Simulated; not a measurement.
**Dielectric response of SiO2 (110) films**

How well do thin rutile SiO2 (110) films screen a perpendicular field?

Program: an electronic-structure code. Level of theory: plane-wave DFT, PBEsol, built-in PAW. Results are calculated unless marked as measured.

Most raw output is cut from this account.

**1. Set-up**

The cell holds 12 atoms: 8 O and 4 Si. Cell: a = 2.670 Å, b = 5.911 Å, c = 23.249 Å, α = 90.0°, β = 90.0°, γ = 90.0°. It derives from SiO2 (rutile SiO2). Vacuum lies along c.

**2. Relaxing the film, 12 atoms, units 2**

The structure is relaxed first, because levels and dipoles at a surface follow the positions of the outer atoms.

File input.yaml:

```yaml
crystal:
  lattice:
    - [2.67, 0.0, 0.0]
    - [0.0, 5.91141269, 0.0]
    - [0.0, 0.0, 23.2493344694]
  atoms:
    - { symbol: O, position: [0.0, 0.5, 0.3871078551] }
    - { symbol: Si, position: [0.0, 0.0, 0.4364346031] }
    - { symbol: Si, position: [0.5, 0.5, 0.4364346031] }
    - { symbol: O, position: [0.5, 0.806, 0.4364346031] }
    - { symbol: O, position: [0.5, 0.194, 0.4364346031] }
    - { symbol: O, position: [0.0, 0.5, 0.4857613511] }
    - { symbol: O, position: [0.0, 0.0, 0.5142386489] }
    - { symbol: Si, position: [0.0, 0.5, 0.5635653969] }
    - { symbol: Si, position: [0.5, 0.0, 0.5635653969] }
    - { symbol: O, position: [0.5, 0.306, 0.5635653969] }
    - { symbol: O, position: [0.5, 0.694, 0.5635653969] }
    - { symbol: O, position: [0.0, 0.0, 0.6128921449] }
kpoints:
  mp_grid: { grid: [10, 6, 1] }
hamiltonian:
  xc: pbesol
scf:
  occupations: { method: fixed }
  convergence: { dr2_threshold: 1.0e-09 }
efield:
  axis: 3
  dipole_correction: true
  ramp_position: 0.97
  ramp_width: 0.06
relax:
  f_tol: 0.003
  max_steps: 100
output:
  write_potential: true
  write_density: true
  volumetric_format: npy
```

Command:

```console
$ dft run input.yaml --threads 4 --pin off --max-ram 16384MiB --backend cpu --events-out ev --progress --plain --runs-dir out
```

Wall time 71 s (4 threads of Arm Neoverse V1, shared host); peak memory 0.83 GiB.

Relaxation path:

```tsv
step	energy less that of the first step (eV)	largest force component (eV/Å)
1	0.0000	5.2242
2	-1.5888	4.0309
3	-2.4060	2.6654
4	-2.5127	1.7336
5	-2.6652	0.4139
6	-2.6783	0.0326
7	-2.6785	0.0160
8	-2.6785	0.0007
```

Forces are held to the 4 operations that the run works with; a distortion that breaks them can't arise in this run.

The atoms that moved most (Å):

```tsv
atom	dx	dy	dz	length
Si9	0.000	0.000	0.296	0.296
Si3	0.000	0.000	-0.296	0.296
Si2	0.000	0.000	0.237	0.237
Si8	0.000	0.000	-0.237	0.237
O12	0.000	0.000	0.134	0.134
O1	0.000	0.000	-0.134	0.134
O5	0.000	-0.045	-0.111	0.120
O4	0.000	0.045	-0.111	0.120
```

The relaxed structure:

```cif
data_structure
_symmetry_space_group_name_H-M 'P 1'
_symmetry_Int_Tables_number 1
_cell_length_a 2.6700
_cell_length_b 5.9114
_cell_length_c 23.2493
_cell_angle_alpha 90.000
_cell_angle_beta 90.000
_cell_angle_gamma 90.000
_cell_volume 366.96
loop_
_atom_site_label
_atom_site_type_symbol
_atom_site_fract_x
_atom_site_fract_y
_atom_site_fract_z
_atom_site_occupancy
O1 O 0.00000 0.50000 0.38133 1
Si2 Si 0.00000 0.00000 0.44661 1
Si3 Si 0.50000 0.50000 0.42372 1
O4 O 0.50000 0.81366 0.43165 1
O5 O 0.50000 0.18634 0.43165 1
O6 O 0.00000 0.50000 0.48166 1
O7 O 0.00000 0.00000 0.51834 1
Si8 Si 0.00000 0.50000 0.55339 1
Si9 Si 0.50000 0.00000 0.57628 1
O10 O 0.50000 0.31366 0.56835 1
O11 O 0.50000 0.68634 0.56835 1
O12 O 0.00000 0.00000 0.61867 1
```

Numbers from this step:

* gap on the k-mesh: 4.225 eV
* dipole along the normal: -3.32e-8 e·Å
* ionisation energy, upper face: 8.157 eV
* electron affinity, upper face: 3.932 eV

Running mean over 2.956 Å of the planar mean; the ramp of the sawtooth is left out. Electron's electrostatic potential energy less the highest filled level against z:

```tsv
z (Å)	electron's electrostatic potential energy less the highest filled level (eV)
3.0	8.16
3.5	8.16
4.0	8.16
4.5	8.16
5.0	8.16
5.5	8.16
6.0	8.15
6.5	8.11
7.0	7.81
7.5	6.77
8.0	4.99
8.5	1.45
9.0	-2.72
9.5	-5.28
10.0	-6.61
10.5	-6.97
11.0	-7.05
11.5	-6.64
12.0	-6.85
12.5	-7.05
13.0	-6.85
13.5	-6.11
14.0	-4.18
14.5	-0.753
15.0	3.48
15.5	6.00
16.0	7.38
16.5	8.03
17.0	8.14
17.5	8.15
18.0	8.16
18.5	8.16
19.0	8.16
19.5	8.16
20.0	8.16
```

The relaxation took 8 steps and lowered the energy by 2.7 eV; the largest force on the free atoms ends at 6.6e-4 eV/Å.

The gap is 4.23 eV, with the valence edge 8.16 eV and the conduction edge 3.93 eV under the upper vacuum level.

**3. The relaxed film, single point, 12 atoms, units 2**

The film was relaxed beforehand; a single point on the relaxed positions gives its levels and potential.

File input.yaml:

```yaml
crystal:
  lattice:
    - [2.67, 0.0, 0.0]
    - [0.0, 5.91141269, 0.0]
    - [0.0, 0.0, 23.2493344694]
  atoms:
    - { symbol: O, position: [0.0, 0.5, 0.381327777] }
    - { symbol: Si, position: [0.0, 0.0, 0.4466079432] }
    - { symbol: Si, position: [0.5, 0.5, 0.4237230849] }
    - { symbol: O, position: [0.5, 0.8136627629, 0.4316489812] }
    - { symbol: O, position: [0.5, 0.1863372371, 0.4316489812] }
    - { symbol: O, position: [0.0, 0.5, 0.4816596771] }
    - { symbol: O, position: [0.0, 0.0, 0.5183403217] }
    - { symbol: Si, position: [0.0, 0.5, 0.5533920579] }
    - { symbol: Si, position: [0.5, 0.0, 0.5762769165] }
    - { symbol: O, position: [0.5, 0.3136627613, 0.5683510176] }
    - { symbol: O, position: [0.5, 0.6863372387, 0.5683510176] }
    - { symbol: O, position: [0.0, 0.0, 0.618672224] }
kpoints:
  mp_grid: { grid: [10, 6, 1] }
hamiltonian:
  xc: pbesol
scf:
  occupations: { method: fixed }
  convergence: { dr2_threshold: 1.0e-09 }
efield:
  axis: 3
  dipole_correction: true
  ramp_position: 0.97
  ramp_width: 0.06
output:
  eigenvalues: true
  write_potential: true
  write_density: true
  volumetric_format: npy
```

Elapsed: 14 s, on 4 threads; peak memory 0.9 GiB.

This step gave:

* dipole along the normal: 3.10e-7 e·Å

Running mean over 2.956 Å of the planar mean; the ramp of the sawtooth is left out. Table of electron's electrostatic potential energy less the highest filled level by z:

z (Å), electron's electrostatic potential energy less the highest filled level (eV) and a bar from the least value:
```
        3       8.16 ##############################
        4       8.16 ##############################
        5       8.16 ##############################
        6       8.15 ##############################
        7       7.81 #############################
        8       4.99 ########################
        9      -2.72 #########
       10      -6.61 #
       11      -7.05 
       12      -6.85 
       13      -6.85 
       14      -4.18 ######
       15       3.48 #####################
       16       7.38 ############################
       17       8.14 ##############################
       18       8.16 ##############################
       19       8.16 ##############################
       20       8.16 ##############################
```

The gap is 4.23 eV, with the valence edge 8.16 eV and the conduction edge 3.93 eV under the upper vacuum level.

**4. Atoms held, 12 atoms, units 2, field 0.05 V/Å**

A sawtooth potential applies the field, turning back in the middle of the vacuum. With the dipole correction the typed value is the field outside the slab. The induced dipole is small, so the SCF threshold is tight.

Edit input.yaml of step 3 so:

```diff
@@ -24,3 +24,3 @@
   occupations: { method: fixed }
-  convergence: { dr2_threshold: 1.0e-09 }
+  convergence: { dr2_threshold: 1.0e-10 }
 efield:
@@ -30,4 +30,4 @@
   ramp_width: 0.06
+  amplitude: 0.05
 output:
-  eigenvalues: true
   write_potential: true
```

The job ended after 15 s (4 threads; peak memory 0.89 GiB).

Numbers from this step:

- gap on the k-mesh: 4.221 eV
- dipole along the normal: 0.02086 e·Å

The dipole is 0.0209 e·Å, and the gap on the mesh 4.221 eV.

**5. Single point, 12 atoms, units 2, field -0.05 V/Å**

Edit input.yaml of step 4 so:

```diff
@@ -30,3 +30,3 @@
   ramp_width: 0.06
-  amplitude: 0.05
+  amplitude: -0.05
 output:
```

The job ended after 15 s (4 threads; peak memory 0.89 GiB; 58 s of CPU time).

The dipole is -0.0209 e·Å, and the gap on the mesh 4.221 eV.

**6. Response with the atoms held, 12 atoms, units 2**

This step: plane-wave DFT, PBEsol, built-in PAW; response to a field along the normal, atoms held.

The two fields give this film's response with the atoms held: the electronic part.

Numbers from this step:

```yaml
equivalent_conductor_thickness_p_eps_0ae: 4.783 Å
distance_between_the_outer_atoms: 5.518 Å
thickness: 5.911 Å
```

Local field over the applied field, running mean. From the potentials at -0.05 and 0.05 V/Å; running mean over 2.956 Å, taken twice. Local field over applied field against z:

```tsv
z (Å)	local field over applied field
3.92	1.000
4.36	0.999
4.80	0.998
5.23	0.993
5.52	0.988
5.96	0.972
6.39	0.944
6.83	0.900
7.27	0.841
7.70	0.768
8.14	0.684
8.57	0.595
8.86	0.536
9.30	0.454
9.74	0.387
10.17	0.337
10.61	0.301
11.04	0.279
11.48	0.269
11.77	0.269
12.21	0.279
12.64	0.301
13.08	0.337
13.51	0.387
13.95	0.454
14.39	0.536
14.68	0.595
15.11	0.684
15.55	0.768
15.98	0.841
16.42	0.900
16.86	0.944
17.29	0.972
17.73	0.988
18.02	0.993
18.45	0.998
18.89	0.999
19.33	1.000
```

Electrons, planar mean, per unit field. Table of induced electron density by z:

```tsv
z (Å)	induced electron density (e/Å³ per V/Å)
3.92	4.2e-8
4.36	2.1e-7
4.80	6.9e-7
5.23	2.3e-6
5.52	5.5e-6
5.96	1.8e-5
6.39	5.8e-5
6.83	1.8e-4
7.27	5.1e-4
7.70	0.00128
8.14	0.00231
8.57	0.00181
8.86	0.00213
9.30	0.00198
9.74	-8.0e-4
10.17	6.4e-4
10.61	-2.2e-4
11.04	-4.7e-4
11.48	6.6e-4
11.77	-6.6e-4
12.21	4.7e-4
12.64	2.2e-4
13.08	-6.4e-4
13.51	8.1e-4
13.95	-0.00198
14.39	-0.00212
14.68	-0.00181
15.11	-0.00231
15.55	-0.00128
15.98	-5.1e-4
16.42	-1.8e-4
16.86	-5.8e-5
17.29	-1.8e-5
17.73	-5.5e-6
18.02	-2.3e-6
18.45	-6.9e-7
18.89	-2.1e-7
19.33	-4.2e-8
```

By hand: between -0.05 and 0.05 V/Å the dipole changes by 0.04172 e·Å, a slope of 0.4172 e·Å²/V. A perfect conductor of thickness t has p = ε₀AEt, so t = 180.95 × 0.4172 / 15.783 = 4.78 Å (e/ε₀ = 180.95 V·Å, A in Å²).

The induced dipole is that of a conductor 4.78 Å thick.

**7. Field on, atoms free, 12 atoms, field 0.05 V/Å**

This step: plane-wave DFT, PBEsol, built-in PAW.

Now the atoms may follow the field. A weak field makes forces of meV/Å to tens of meV/Å, so the force tolerance is set well below the usual one.

Edit input.yaml of step 5 so:

```diff
@@ -30,3 +30,6 @@
   ramp_width: 0.06
-  amplitude: -0.05
+  amplitude: 0.05
+relax:
+  f_tol: 0.0006
+  max_steps: 70
 output:
```

The job ended after 33 s (4 threads; peak memory 0.81 GiB; 2.1 min of CPU time).

Hardly anything moved in the relaxation; the energy changed by under 0.2 meV an atom.

Numbers from this step:

```
gap on the k-mesh       : 4.225 eV
dipole along the normal : 0.02512 e·Å
```

The relaxation took 4 steps and lowered the energy by 1.1e-4 eV; the largest force on the free atoms ends at 5.1e-4 eV/Å.

The dipole is 0.0251 e·Å, and the gap on the mesh 4.225 eV.

**8. Field on, atoms free, 12 atoms, field -0.05 V/Å**

The opposite sign, again from the field-free geometry; the difference of the two cancels what relaxes without a field.

Edit input.yaml of step 7 so:

```diff
@@ -30,3 +30,3 @@
   ramp_width: 0.06
-  amplitude: 0.05
+  amplitude: -0.05
 relax:
```

Wall time 44 s (4 threads); peak memory 0.81 GiB; 2.9 min of CPU time.

Hardly anything moved in the relaxation; the energy changed by under 0.2 meV an atom.

The relaxation took 5 steps and lowered the energy by 1.1e-4 eV; the largest force on the free atoms ends at 4.7e-4 eV/Å.

The dipole is -0.0251 e·Å, and the gap on the mesh 4.225 eV.

**9. Response with the atoms relaxed, 12 atoms, units 2**

This step: plane-wave DFT, PBEsol, built-in PAW; response to a field along the normal, atoms relaxed.

The two relaxed runs give the static response.

Numbers from this step:

```
equivalent conductor thickness p/(ε₀AE) : 5.759 Å
```

Local field over the applied field, running mean. From the potentials at -0.05 and 0.05 V/Å; running mean over 2.956 Å, taken twice. Local field over applied field against z:

z (Å), local field over applied field and a bar from the least value:
```
      4.0      1.000 ##############################
      4.5      0.999 ##############################
      5.0      0.996 ##############################
      5.5      0.988 ##############################
      6.0      0.970 #############################
      6.5      0.940 ############################
      7.0      0.878 ##########################
      7.5      0.788 #######################
      8.0      0.668 ###################
      8.5      0.537 ##############
      9.0      0.406 ##########
      9.5      0.286 ######
     10.0      0.199 ###
     10.5      0.142 #
     11.0      0.117 
     11.5      0.104 
     12.0      0.109 
     12.5      0.125 #
     13.0      0.166 ##
     13.5      0.239 ####
     14.0      0.341 ########
     14.5      0.471 ############
     15.0      0.602 #################
     15.5      0.732 #####################
     16.0      0.837 #########################
     16.5      0.913 ###########################
     17.0      0.958 #############################
     17.5      0.980 #############################
     18.0      0.993 ##############################
     18.5      0.998 ##############################
     19.0      0.999 ##############################
```

The induced dipole is that of a conductor 5.76 Å thick.

**10. Relaxing the film, 18 atoms, units 3**

This step: plane-wave DFT, PBEsol, built-in PAW.

System of this step: SiO2 (110), 3 units. The cell holds 18 atoms: 12 O and 6 Si. Its edges and angles: a = 2.670 Å, b = 5.911 Å, c = 26.205 Å, α = 90.0°, β = 90.0°, γ = 90.0°. It derives from SiO2 (rutile SiO2). Vacuum lies along c.

The next thickness, treated alike, so that differences show the interior and the faces cancel.

File input.yaml:

```yaml
crystal:
  lattice:
    - [2.67, 0.0, 0.0]
    - [0.0, 5.91141269, 0.0]
    - [0.0, 0.0, 26.2050408147]
  atoms:
    - { symbol: O, position: [0.0, 0.5, 0.3434453723] }
    - { symbol: Si, position: [0.0, 0.0, 0.3872084815] }
    - { symbol: Si, position: [0.5, 0.5, 0.3872084815] }
    - { symbol: O, position: [0.5, 0.806, 0.3872084815] }
    - { symbol: O, position: [0.5, 0.194, 0.3872084815] }
    - { symbol: O, position: [0.0, 0.5, 0.4309715907] }
    - { symbol: O, position: [0.0, 0.0, 0.4562368908] }
    - { symbol: Si, position: [0.0, 0.5, 0.5] }
    - { symbol: Si, position: [0.5, 0.0, 0.5] }
    - { symbol: O, position: [0.5, 0.306, 0.5] }
    - { symbol: O, position: [0.5, 0.694, 0.5] }
    - { symbol: O, position: [0.0, 0.0, 0.5437631092] }
    - { symbol: O, position: [0.0, 0.5, 0.5690284093] }
    - { symbol: Si, position: [0.0, 0.0, 0.6127915185] }
    - { symbol: Si, position: [0.5, 0.5, 0.6127915185] }
    - { symbol: O, position: [0.5, 0.806, 0.6127915185] }
    - { symbol: O, position: [0.5, 0.194, 0.6127915185] }
    - { symbol: O, position: [0.0, 0.5, 0.6565546277] }
kpoints:
  mp_grid: { grid: [10, 6, 1] }
hamiltonian:
  xc: pbesol
scf:
  occupations: { method: fixed }
  convergence: { dr2_threshold: 1.0e-09 }
efield:
  axis: 3
  dipole_correction: true
  ramp_position: 0.97
  ramp_width: 0.06
relax:
  f_tol: 0.003
  max_steps: 100
output:
  write_potential: true
  write_density: true
  volumetric_format: npy
```

Run time: 2 min. Hardware: 4 threads; peak memory 1.1 GiB.

The steps of the relaxation:

```tsv
step	energy less that of the first step (eV)	largest force component (eV/Å)
1	0.0000	4.8840
2	-1.1592	3.4573
3	-1.8797	1.0646
4	-1.8446	1.0437
5	-1.9357	0.1095
6	-1.9362	0.0163
7	-1.9362	0.0017
```

Relaxation step 4 was tried and not accepted.

Forces are held to the 4 operations that the run works with; a distortion that breaks them can't arise in this run.

The atoms that moved most (Å):

```tsv
atom	dx	dy	dz	length
Si15	0.000	0.000	0.171	0.171
Si3	0.000	0.000	-0.171	0.171
O4	0.000	0.055	-0.143	0.153
O5	0.000	-0.055	-0.143	0.153
O17	0.000	-0.055	0.143	0.153
O16	0.000	0.055	0.143	0.153
Si14	0.000	0.000	-0.110	0.110
Si2	0.000	0.000	0.110	0.110
```

The relaxation took 7 steps and lowered the energy by 1.9 eV; the largest force on the free atoms ends at 0.0017 eV/Å.

The gap is 3.63 eV, with the valence edge 7.75 eV and the conduction edge 4.12 eV under the upper vacuum level.

**11. Single point on the relaxed film, 18 atoms, units 3**

File input.yaml:

```yaml
crystal:
  lattice:
    - [2.67, 0.0, 0.0]
    - [0.0, 5.91141269, 0.0]
    - [0.0, 0.0, 26.2050408147]
  atoms:
    - { symbol: O, position: [0.0, 0.5, 0.3422359143] }
    - { symbol: Si, position: [0.0, 0.0, 0.3914038755] }
    - { symbol: Si, position: [0.5, 0.5, 0.3806894261] }
    - { symbol: O, position: [0.5, 0.8152795418, 0.3817484257] }
    - { symbol: O, position: [0.5, 0.1847204582, 0.3817484257] }
    - { symbol: O, position: [0.0, 0.5, 0.4309501501] }
    - { symbol: O, position: [0.0, 0.0, 0.4562529799] }
    - { symbol: Si, position: [0.0, 0.5, 0.5] }
    - { symbol: Si, position: [0.5, 0.0, 0.5] }
    - { symbol: O, position: [0.5, 0.3005538298, 0.5] }
    - { symbol: O, position: [0.5, 0.6994461702, 0.5] }
    - { symbol: O, position: [0.0, 0.0, 0.5437470201] }
    - { symbol: O, position: [0.0, 0.5, 0.56904985] }
    - { symbol: Si, position: [0.0, 0.0, 0.6085961244] }
    - { symbol: Si, position: [0.5, 0.5, 0.6193105739] }
    - { symbol: O, position: [0.5, 0.8152795417, 0.6182515743] }
    - { symbol: O, position: [0.5, 0.1847204583, 0.6182515743] }
    - { symbol: O, position: [0.0, 0.5, 0.6577640857] }
kpoints:
  mp_grid: { grid: [10, 6, 1] }
hamiltonian:
  xc: pbesol
scf:
  occupations: { method: fixed }
  convergence: { dr2_threshold: 1.0e-09 }
efield:
  axis: 3
  dipole_correction: true
  ramp_position: 0.97
  ramp_width: 0.06
output:
  eigenvalues: true
  write_potential: true
  write_density: true
  volumetric_format: npy
  elf: true
```

The job ended after 29 s (4 threads; peak memory 1.2 GiB).

The gap is 3.63 eV, with the valence edge 7.75 eV and the conduction edge 4.12 eV under the upper vacuum level.

**12. Single point, 18 atoms, units 3, field 0.05 V/Å**

Edit input.yaml of step 11 so:

```diff
@@ -30,3 +30,3 @@
   occupations: { method: fixed }
-  convergence: { dr2_threshold: 1.0e-09 }
+  convergence: { dr2_threshold: 1.0e-10 }
 efield:
@@ -36,4 +36,4 @@
   ramp_width: 0.06
+  amplitude: 0.05
 output:
-  eigenvalues: true
   write_potential: true
@@ -41,2 +41 @@
   volumetric_format: npy
-  elf: true
```

The job ended after 33 s (4 threads; peak memory 1.2 GiB; 2.2 min of CPU time).

The dipole is 0.0299 e·Å, and the gap on the mesh 3.594 eV.

**13. Single point, 18 atoms, units 3, field -0.05 V/Å**

Edit input.yaml of step 12 so:

```diff
@@ -36,3 +36,3 @@
   ramp_width: 0.06
-  amplitude: 0.05
+  amplitude: -0.05
 output:
```

Run time: 33 s. Hardware: 4 threads; peak memory 1.2 GiB.

The dipole is -0.0299 e·Å, and the gap on the mesh 3.594 eV.

**14. Response with the atoms held, 18 atoms, units 3**

This step: plane-wave DFT, PBEsol, built-in PAW; response to a field along the normal, atoms held.

Local field over the applied field, running mean. From the potentials at -0.05 and 0.05 V/Å; running mean over 2.956 Å, taken twice. The local field over applied field by z:

```tsv
z (Å)	local field over applied field
5	0.997
6	0.972
7	0.883
8	0.716
9	0.511
10	0.356
11	0.288
12	0.278
13	0.283
14	0.279
15	0.283
16	0.336
17	0.473
18	0.674
19	0.855
20	0.960
21	0.994
22	1.000
```

The induced dipole is that of a conductor 6.86 Å thick.

(Part 1 of 3 ends here.)

[Logs are printed without paths, hosts, clocks, repeated set-up lines and the standing remarks that a program may print on its own settings, such as how far it seeks lower states.]

[Hosts, paths, dates, database ids (printed as entryN), source tags and the programs' standing remarks are cut or masked in the printed files.]

[Maps of the electrostatic potential energy from the program leave out the sawtooth potential of an applied field or a dipole correction, so their vacuum need not be flat; planar profiles and work functions include it.]
